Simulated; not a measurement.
# WC (Qusongite, P-6m2): thermal expansion from first principles

How much does WC (Qusongite) expand with temperature?

Calculated with an electronic-structure code; DFT PBEsol, scalar-relativistic, plane waves, PAW; PAW set soft_1.

### 1. The structure

It takes space group P-6m2 (No. 187, hexagonal). Conventional cell: a = 2.907 Å, b = 2.907 Å, c = 2.837 Å, α = 90.00°, β = 90.00°, γ = 120.00°. W has 6 C at 2.20 Å nearest. C has 6 W at 2.20 Å nearest. Farther neighbours are not listed.

### 2. A first coarse run

A cheap single point shows whether the cell is a metal or an insulator and how far it is from rest; that sets the k-mesh and the occupations of what follows.

input.yaml

```yaml
crystal:
  lattice:
    - [2.9065, 0.0, 0.0]
    - [-1.45325, 2.5171028361, 0.0]
    - [0.0, 0.0, 2.8366]
  atoms:
    - { symbol: W, position: [0.0, 0.0, 0.0] }
    - { symbol: C, position: [0.6666666667, 0.3333333333, 0.5] }
kpoints:
  mp_grid: { grid: [9, 9, 6] }
hamiltonian:
  xc: pbesol
  pseudopotentials: { kind: paw, paw: { folder: soft_1 }, xc_functional: pbe }
scf:
  occupations: { method: gaussian, width: 0.1 }
  lower_state_search: "off"
output:
  forces: true
  stress: true
  eigenvalues: true
```

On the command line:

```sh
$ dft run input.yaml --threads 18 --pin off --max-ram 92160MiB --backend cuda --events-out ev --progress --plain --runs-dir out --max-vram 78GiB
```

Numbers of over 12 decimals in the logs are rounded to 6 here.

What it wrote:

```text
Engine: dft, aarch64-unknown-linux-gnu
Pseudopotentials: kind: paw
Pseudopotential: W, paw, valence charge 14, recommended cutoff 420 eV (normal), soft_1/W.paw
Pseudopotential: C, paw, valence charge 4, recommended cutoff 420 eV (normal), soft_1/C.paw
Functional definition: PBEsol
  exchange = pbesol_x
  correlation = pbesol_c
device memory: the entry about to start is reckoned to put 1.0 GiB on a device that reports 182.5 GiB free (of which the cap on the GPU budget leaves the run 78.0 GiB)
GPU FFT provider: cuFFT
GPU libraries: cuBLAS 13.8.1, cuFFT 12.4.0, cuSOLVER 12.3.2
GPU matrix products: emulated (plane waves: as basis.precision tells), large ones in fixed point in workspaces of 1.00 GiB
Crystal: 2 atoms, lattice volume = 20.752 Å³
Basis set: ecut = 420 eV, 405 PW (Γ), exchange–correlation on 40×40×40 points (8 copies of the dense FFT grid, shifted against one another)
Bands: 13, of which v1, the nominal top of the filled ones, is band 9 counted from 1 (8 counted from 0)
Symmetry: 12 space group operations
Space group: P-6m2 (ITA 187), of the structure as read, at distance tolerance 2.7e-5 Å
k-points: 48 of 486 (time reversal used)
Non-local potential: W, projectors of the file, l = 0: 3, l = 1: 2, l = 2: 2, l = 3: 1
Non-local potential: C, projectors of the file, l = 0: 2, l = 1: 2, l = 2: 1
PAW form: soft (Blöchl's): semilocal exchange-correlation on the pseudo side does not see the compensation charge
PAW frozen core: W, regenerated for the run's functional, and the local potential with it (the file was generated under x = pbe(κ = 0.804, μ = 0.219515), c = pbe(β = 0.066725))
PAW frozen core: C, regenerated for the run's functional, and the local potential with it (the file was generated under x = pbe(κ = 0.804, μ = 0.219515), c = pbe(β = 0.066725))
PAW one-centre angular grid: W, 590 points (default); XC on 64 Gauss nodes
PAW one-centre angular grid: C, 110 points (default); XC on 64 Gauss nodes
Initial density: superposition of atomic densities (chi_scale 0.1, normalization cell, long waves kept (reshape's long-wave potential 0.00 eV rms))
Initial wavefunctions: pseudopotential atomic-orbital guess
GPU buffer pool allocated for 8000 grid points (all kernels)
GPU transforms: local potential and band sums: pruned to the plane-wave sphere, on 20×20×20
Functional: x = pbesol(κ = 0.804, μ = 0.123457), c = pbesol(β = 0.046)
SCF iter   1: F=—  HF=-10505.933130 eV  |F-HF|=—  |Δ(HF+E_count)|=         —  Δρ=1.29e-1  dr2=4.70e0  ethr=3.10e-3  ⟨swp⟩=5.0  Hψ=2987  notcnv=0
preconditioner: auto → none  [metal: Δε(μ)=0.070 eV  Ē_g=10.786 eV  σ=0.100 eV  W_gap=0.34  n_scr=8 (ndim 8)  ℏωp=25.8 eV  f_vac=0.000  D(μ)=0.18/eV (n_scr^D=0)  sad-step TF]
SCF iter   2: F=—  HF=-10505.352832 eV  |F-HF|=—  |Δ(HF+E_count)|=   5.80e-1  Δρ=9.16e-2  dr2=2.42e0  ethr=3.10e-3  ⟨swp⟩=2.0  Hψ=1196  notcnv=0
SCF iter   3: F=—  HF=-10504.738868 eV  |F-HF|=—  |Δ(HF+E_count)|=   6.14e-1  Δρ=8.05e-3  dr2=1.38e-2  ethr=3.10e-3  ⟨swp⟩=2.1  Hψ=1061  notcnv=0
SCF iter   4: F=—  HF=-10504.738205 eV  |F-HF|=—  |Δ(HF+E_count)|=   6.63e-4  Δρ=1.10e-3  dr2=1.12e-4  ethr=7.65e-5  ⟨swp⟩=1.0  Hψ=1010  notcnv=0
SCF iter   5: F=—  HF=-10504.738307 eV  |F-HF|=—  |Δ(HF+E_count)|=   1.02e-4  Δρ=2.45e-4  dr2=8.23e-6  ethr=6.20e-7  ⟨swp⟩=2.1  Hψ=936  notcnv=0
SCF iter   6: F=—  HF=-10504.738274 eV  |F-HF|=—  |Δ(HF+E_count)|=   3.30e-5  Δρ=2.69e-5  dr2=1.14e-7  ethr=4.57e-8  ⟨swp⟩=2.7  Hψ=964  notcnv=0
SCF iter   7: F=-10504.738274 eV  HF=-10504.738274 eV  |F-HF|=1.52e-9  |Δ(HF+E_count)|=   4.19e-8  Δρ=5.22e-6  dr2=3.17e-9  ethr=5.56e-10  ⟨swp⟩=5.1  Hψ=2949  notcnv=0
SCF 1 converged in 7 iterations: F = -10504.738274 eV  dr2 = 3.17e-9
  greatest PAW one-centre occupation: 0.999 electrons in one spin orbital (limit 2), on the W atom at site 0 (counted from 0), in its partial waves of l = 0
SCF converged after 7 iterations
Free energy (F): -10504.738274 eV
Harris-Foulkes:  -10504.738274 eV  (|F-HF|=1.52e-9)
Internal energy: -10504.734550 eV  (E = F + TS)
E sigma→0 (E₀):  -10504.736412 eV
Entropy (-TS):   -0.003725 eV (-1.862 meV/atom)
Fermi energy:    20.322787 eV
--- Per-component energies (eV) ---
  E_band       = -63.181224
  E_kinetic    = 509.008968
  E_local      = -603.883220  (includes V_loc(G=0)·N_el)
  E_nonlocal   = -0.149966
  E_hartree    = 246.939895
  E_xc         = -313.755362
  E_vxc        = -290.427806  (∫ρ·V_xc dr)
  E_paw        = -8546.878347  (= ΣΔE_a)
  E_vpaw       = -171.609429  (= ΣTr[D̂ρ^β])
  E_aug_tail   = 0.000166  (compensation charges beyond the density's cutoff)
  E_ewald      = -1796.259643
  E_core_change = 0.242958  (= ΣΔE_core)
  E_smearing   = -0.003725  (= −TS)
  E_closure    = -0.000000  (closes the sum)
  Σ components = -10504.738274   (vs F -10504.738274, Δ=0.00e0)
--- Forces (eV/Å), atoms counted from 1 ---
  atom   1  W     -0.00000000     0.00000000     0.00000000
  atom   2  C      0.00000000    -0.00000000     0.00000000
  max |Σ_I F_I| component: 1.99e-16 eV/Å
--- Stress (GPa, compression-positive) ---
       -2.424612       0.000000      -0.000000
        0.000000      -2.424612      -0.000000
       -0.000000      -0.000000      -4.775952
  P = ⅓ Tr σ = -3.2084 GPa (-32.084 kbar)
--- Band table (eV; the first three rows and the last of 48) ---
  k-point 0: bands = [... 5 lower, 15.9625, 16.9584, 16.9584, 20.3991, 23.5187, 23.5187, 25.9321, 25.9321]
  k-point 1: bands = [... 5 lower, 15.4946, 17.2571, 17.2571, 20.5495, 21.8985, 21.8985, 26.5316, 26.5316]
  k-point 2: bands = [... 5 lower, 13.5428, 17.9414, 17.9414, 20.1916, 20.1916, 22.3698, 25.6437, 25.6437]
  k-point 47: bands = [... 5 lower, 13.0512, 14.8973, 18.6969, 19.6520, 24.7051, 26.7071, 27.9206, 29.3732]
```

The job ended after 0.91 s (1 × NVIDIA GB200 with 18 threads of Arm Neoverse V2, shared host; peak memory 1 GiB).

Reading the cycles: dr2 is the Hartree energy of the density residual (eV), the measure of convergence; HF is the Harris–Foulkes estimate of the energy, which meets the free energy F at convergence.

Numbers from this step:

- pressure: -3.208 GPa
- volume per atom: 10.38 Å³/atom
- gap on the k-mesh: 0 eV

The start is under -3.2 GPa at this level and looks like a metal on this mesh.

### 3. Relaxation

Phonons are second derivatives about a minimum, so cell and atoms are relaxed first, inside the symmetry of the start.

input.yaml: that of step 2 with these lines changed.

```diff
@@ -9,3 +9,3 @@
 kpoints:
-  mp_grid: { grid: [9, 9, 6] }
+  mp_grid: { grid: [18, 18, 14] }
 hamiltonian:
@@ -20 +20,6 @@
   eigenvalues: true
+relax:
+  adjacent_minimum: "off"
+  f_tol: 0.005
+  max_steps: 80
+  cell: { stress_tol: 0.05 }
```

What it wrote:

```text
[...]
Crystal: 2 atoms, lattice volume = 20.752 Å³
Basis set: ecut = 420 eV, 405 PW (Γ), exchange–correlation on 40×40×40 points (8 copies of the dense FFT grid, shifted against one another)
Bands: 13, of which v1, the nominal top of the filled ones, is band 9 counted from 1 (8 counted from 0)
Symmetry: 12 space group operations
[...]
k-points: 296 of 4536 (time reversal used)
[...]
SCF iter   1: F=—  HF=-10505.932961 eV  |F-HF|=—  |Δ(HF+E_count)|=         —  Δρ=1.29e-1  dr2=4.67e0  ethr=3.10e-3  ⟨swp⟩=5.0  Hψ=18518  notcnv=0
[...]
SCF iter   2: F=—  HF=-10505.363174 eV  |F-HF|=—  |Δ(HF+E_count)|=   5.70e-1  Δρ=9.15e-2  dr2=2.42e0  ethr=3.10e-3  ⟨swp⟩=2.0  Hψ=7389  notcnv=0
[...]
SCF iter   6: F=-10504.745844 eV  HF=-10504.745844 eV  |F-HF|=5.35e-8  |Δ(HF+E_count)|=   3.45e-7  Δρ=2.37e-5  dr2=9.07e-8  ethr=5.56e-10  ⟨swp⟩=4.1  Hψ=20993  notcnv=0
SCF 1 converged in 6 iterations: F = -10504.745844 eV  dr2 = 9.07e-8
[...]
relax step   1: F+E_penalty+E_count = -10504.74584374 eV  Δ(F+E_penalty+E_count) = +0.000e0 eV  max|allowed force component| = 1.237e-16 eV/Å  Δτ_max = 0.0000 Å  P = -3.434 GPa  Ω = 20.752 Å³  (6 SCF iters, dr2 threshold 1.00e-7 eV, accepted)
[...]
Crystal: 2 atoms, lattice volume = 20.479 Å³
[...]
iter 1 solved again at ethr=9.97e-6 eV; its pass at ethr=3.10e-3 eV (dr2=1.80e-3 eV) is discarded
[...]
SCF iter   2: F=—  HF=-10504.747562 eV  |F-HF|=—  |Δ(HF+E_count)|=   3.25e-4  Δρ=1.04e-3  dr2=2.77e-4  ethr=9.71e-6  ⟨swp⟩=1.5  Hψ=4470  notcnv=0
[...]
SCF iter   6: F=-10504.747466 eV  HF=-10504.747466 eV  |F-HF|=7.28e-12  |Δ(HF+E_count)|=  5.09e-11  Δρ=4.63e-7  dr2=9.20e-12  ethr=2.00e-12  ⟨swp⟩=1.0  Hψ=10545  notcnv=0
SCF 2 converged in 6 iterations: F = -10504.747466 eV  dr2 = 9.20e-12
relax step   2: F+E_penalty+E_count = -10504.74746569 eV  Δ(F+E_penalty+E_count) = -1.622e-3 eV  max|allowed force component| = 8.327e-17 eV/Å  Δτ_max = 0.0000 Å  P = +1.922 GPa  Ω = 20.479 Å³  energy of the carried Pulay correction = +3.799e-4 eV  (6 SCF iters, dr2 threshold 2.00e-7 eV, accepted)
[...]
Crystal: 2 atoms, lattice volume = 20.578 Å³
[...]
SCF iter   6: F=-10504.747905 eV  HF=-10504.747905 eV  |F-HF|=1.82e-12  |Δ(HF+E_count)|=  3.64e-12  Δρ=1.71e-7  dr2=1.99e-12  ethr=1.00e-12  ⟨swp⟩=1.0  Hψ=10040  notcnv=0
SCF 3 converged in 6 iterations: F = -10504.747905 eV  dr2 = 1.99e-12
relax step   3: F+E_penalty+E_count = -10504.74790535 eV  Δ(F+E_penalty+E_count) = -4.397e-4 eV  max|allowed force component| = 1.758e-16 eV/Å  Δτ_max = 0.0000 Å  P = +0.054 GPa  Ω = 20.578 Å³  energy of the carried Pulay correction = +2.435e-4 eV  (6 SCF iters, dr2 threshold 2.00e-7 eV, accepted)
[...]
relax step   4: F+E_penalty+E_count = -10504.74797593 eV  Δ(F+E_penalty+E_count) = -7.058e-5 eV  max|allowed force component| = 1.018e-16 eV/Å  Δτ_max = 0.0000 Å  P = -0.064 GPa  Ω = 20.581 Å³  energy of the carried Pulay correction = +2.392e-4 eV  (6 SCF iters, dr2 threshold 2.00e-7 eV, accepted)
[...]
relax step   5: F+E_penalty+E_count = -10504.74798157 eV  Δ(F+E_penalty+E_count) = -5.641e-6 eV  max|allowed force component| = 4.163e-16 eV/Å  Δτ_max = 0.0000 Å  P = -0.000 GPa  Ω = 20.578 Å³  energy of the carried Pulay correction = +2.433e-4 eV  (7 SCF iters, dr2 threshold 6.02e-8 eV, accepted)
[...]
SCF iter   1: F=—  HF=-10504.747744 eV  |F-HF|=—  |Δ(HF+E_count)|=         —  Δρ=2.84e-5  dr2=2.39e-8  ethr=1.71e-8  ⟨swp⟩=3.5  Hψ=30684  notcnv=0
[...]
SCF iter   2: F=—  HF=-10504.747748 eV  |F-HF|=—  |Δ(HF+E_count)|=   3.62e-6  Δρ=1.38e-5  dr2=4.77e-9  ethr=1.33e-10  ⟨swp⟩=2.1  Hψ=6085  notcnv=0
[...]
SCF iter   8: F=-10504.747748 eV  HF=-10504.747748 eV  |F-HF|=0.00e0  |Δ(HF+E_count)|=    0.00e0  Δρ=2.76e-10  dr2=1.66e-17  ethr=1.00e-12  ⟨swp⟩=2.0  Hψ=10150  notcnv=0
SCF 6 converged in 8 iterations: F = -10504.747748 eV  dr2 = 1.66e-17
relax step   6: F+E_penalty+E_count = -10504.74774760 eV  Δ(F+E_penalty+E_count) = +2.340e-4 eV  max|allowed force component| = 3.886e-16 eV/Å  Δτ_max = 0.0000 Å  P = -0.012 GPa  Ω = 20.578 Å³  stress off target by 1.20e-2 GPa  SCF on the basis re-selected at this cell (its energy is not comparable with the rows above)  (8 SCF iters)
basis re-selected at this cell: Δ(F+E_penalty+E_count) = +2.340e-4 eV, ΔP = -0.012 GPa vs the last step (what re-selecting the basis moved, of the pressure what is left beyond the Pulay correction that the steps carried, after the strain that the cell walked since its last selection, with what the two solves' SCF thresholds leave and, on support functions, any second-order correction that the steps lacked; it is no m [...]
SCF converged after 8 iterations
Free energy (F): -10504.747748 eV
[...]
Internal energy: -10504.746494 eV  (E = F + TS)
E sigma→0 (E₀):  -10504.747121 eV
Entropy (-TS):   -0.001253 eV (-0.627 meV/atom)
Fermi energy:    20.494002 eV
[...]
--- Stress (GPa, compression-positive) ---
       -0.011981       0.000000      -0.000000
        0.000000      -0.011981      -0.000000
       -0.000000      -0.000000      -0.011392
  P = ⅓ Tr σ = -0.0118 GPa (-0.118 kbar)
--- Band table (eV; the first three rows and the last of 296) ---
  k-point 0: bands = [... 5 lower, 16.1153, 17.1184, 17.1184, 20.6105, 23.7602, 23.7602, 26.1833, 26.1833]
  k-point 1: bands = [... 5 lower, 16.0590, 17.1760, 17.1760, 20.5876, 23.3108, 23.3108, 26.4550, 26.4550]
  k-point 2: bands = [... 5 lower, 15.8093, 17.3432, 17.3432, 20.6648, 22.4241, 22.4241, 26.7673, 26.7673]
  k-point 295: bands = [... 5 lower, 13.1814, 15.0620, 18.9125, 19.8371, 24.9562, 27.0020, 28.2032, 29.6785]
--- Relaxed structure (5 steps of the walk, 5 accepted, 1 SCFs on fresh bases) ---
  F+E_penalty+E_count = -10504.74774760 eV   max|allowed force component| = 3.886e-16 eV/Å   (the final SCF, on the basis selected at the relaxed cell)
  cell:  # Å, volume = 20.5778 Å³
    - [2.898613, -8.756623950253563e-19, 0]
    - [-1.449306, 2.510272, 0]
    - [0, 0, 2.828056]
  atoms:
    - { symbol: W, position: [-3.700743415524894e-17, 0, 0.0] }
    - { symbol: C, position: [0.666667, 0.333333, 0.500000] }
```

Run time: 5.3 s. Hardware: 1 × NVIDIA GB200 with 18 threads; peak memory 1 GiB.

The steps of the relaxation:

| step | energy less that of the first step (eV) | largest force component (eV/Å) | pressure (GPa) | volume (Å³) |
| --- | --- | --- | --- | --- |
| 1 | 0.0000 | 0.0000 | -3.43 | 20.75 |
| 2 | -0.0016 | 0.0000 | 1.92 | 20.48 |
| 3 | -0.0021 | 0.0000 | 0.05 | 20.58 |
| 4 | -0.0021 | 0.0000 | -0.06 | 20.58 |
| 5 | -0.0021 | 0.0000 | 0.00 | 20.58 |
| 6* | -0.0019 | 0.0000 | -0.01 | 20.58 |

Relaxation steps marked * repeat the geometry before them on a plane-wave basis chosen anew for their cell, so energy and pressure can jump there.

Forces are held to the 12 operations that the run works with; a distortion that breaks them can't arise in this run.

| conventional cell, symmetrised | before | after | change |
| --- | --- | --- | --- |
| a (Å) | 2.907 | 2.899 | -0.3 % |
| b (Å) | 2.907 | 2.899 | -0.3 % |
| c (Å) | 2.837 | 2.828 | -0.3 % |
| volume (Å³/atom) | 10.38 | 10.29 | -0.8 % |

Final coordinates:

```
W C
1.0
     2.89861    0.00000    0.00000
    -1.44931    2.51027    0.00000
     0.00000    0.00000    2.82806
W C
1 1
Direct
  0.00000 0.00000 0.00000
  0.66667 0.33333 0.50000
```

This step gave:

| Item | Value |
| --- | --- |
| pressure | -0.01178 GPa |
| volume per atom | 10.29 Å³/atom |

The relaxation ends with a pressure of -0.01 GPa.

### 4. Tight relaxation

The relaxation is repeated with tighter thresholds on force and stress, since phonons are sensitive to what is left; a change of mesh or smearing in the input moves the cell too.

input.yaml, the sections that differ from step 3:

```yaml
crystal:
  lattice:
    - [2.8986127343, 0.0, 0.0]
    - [-1.4493063672, 2.5102722637, 0.0]
    - [0.0, 0.0, 2.8280563965]
  atoms:
    - { symbol: W, position: [0.0, 0.0, 0.0] }
    - { symbol: C, position: [0.6666666667, 0.3333333333, 0.5] }
kpoints:
  mp_grid: { grid: [18, 18, 16] }
scf:
  occupations: { method: methfessel_paxton, width: 0.2 }
  lower_state_search: "off"
relax:
  adjacent_minimum: "off"
  f_tol: 0.001
  max_steps: 60
  cell: { stress_tol: 0.01 }
# hamiltonian, output: as in step 3
```

What it wrote:

```text
[...]
Crystal: 2 atoms, lattice volume = 20.578 Å³
Basis set: ecut = 420 eV, 405 PW (Γ), exchange–correlation on 40×40×40 points (8 copies of the dense FFT grid, shifted against one another)
Bands: 13, of which v1, the nominal top of the filled ones, is band 9 counted from 1 (8 counted from 0)
Symmetry: 12 space group operations
[...]
k-point 332: bands = [... 5 lower, 13.1814, 15.0623, 18.9128, 19.8366, 24.9554, 27.0016, 28.2028, 29.6778]
--- Relaxed structure (3 steps of the walk, 2 accepted, 1 SCFs on fresh bases) ---
[...]
cell:  # Å, volume = 20.5779 Å³
    - [2.898596, 2.8867450183677553e-11, 0]
    - [-1.449298, 2.510257, 0]
    - [0, 0, 2.828097]
  atoms:
    - { symbol: W, position: [-3.700743415524895e-17, 0, 0] }
    - { symbol: C, position: [0.666667, 0.333333, 0.5] }
[key lines of the parts left out:]
SCF converged after 4 iterations
Free energy (F): -10504.746435 eV
Fermi energy:    20.493507 eV
P = ⅓ Tr σ = -0.0001 GPa (-0.001 kbar)
```

Run time: 4 s. Hardware: 1 × NVIDIA GB200 with 18 threads; peak memory 1.1 GiB; 22 s of CPU time.

Little changed from the start: no atom moved by 0.005 Å and no cell edge by 0.1 %.

This step gave:

| Item | Value |
| --- | --- |
| pressure | -1.35e-4 GPa |

The residual pressure is -1.4e-4 GPa, small enough for phonons.

[end of part 1 of 2]

[Logs are printed without paths, hosts, clocks, repeated set-up lines and the standing remarks that a program may print on its own settings, such as how far it seeks lower states.]

[Hosts, paths, dates, database ids (printed as entryN), source tags and the programs' standing remarks are cut or masked in the printed files.]

[A step with changed settings may run another functional than the one named; its input shows which.]
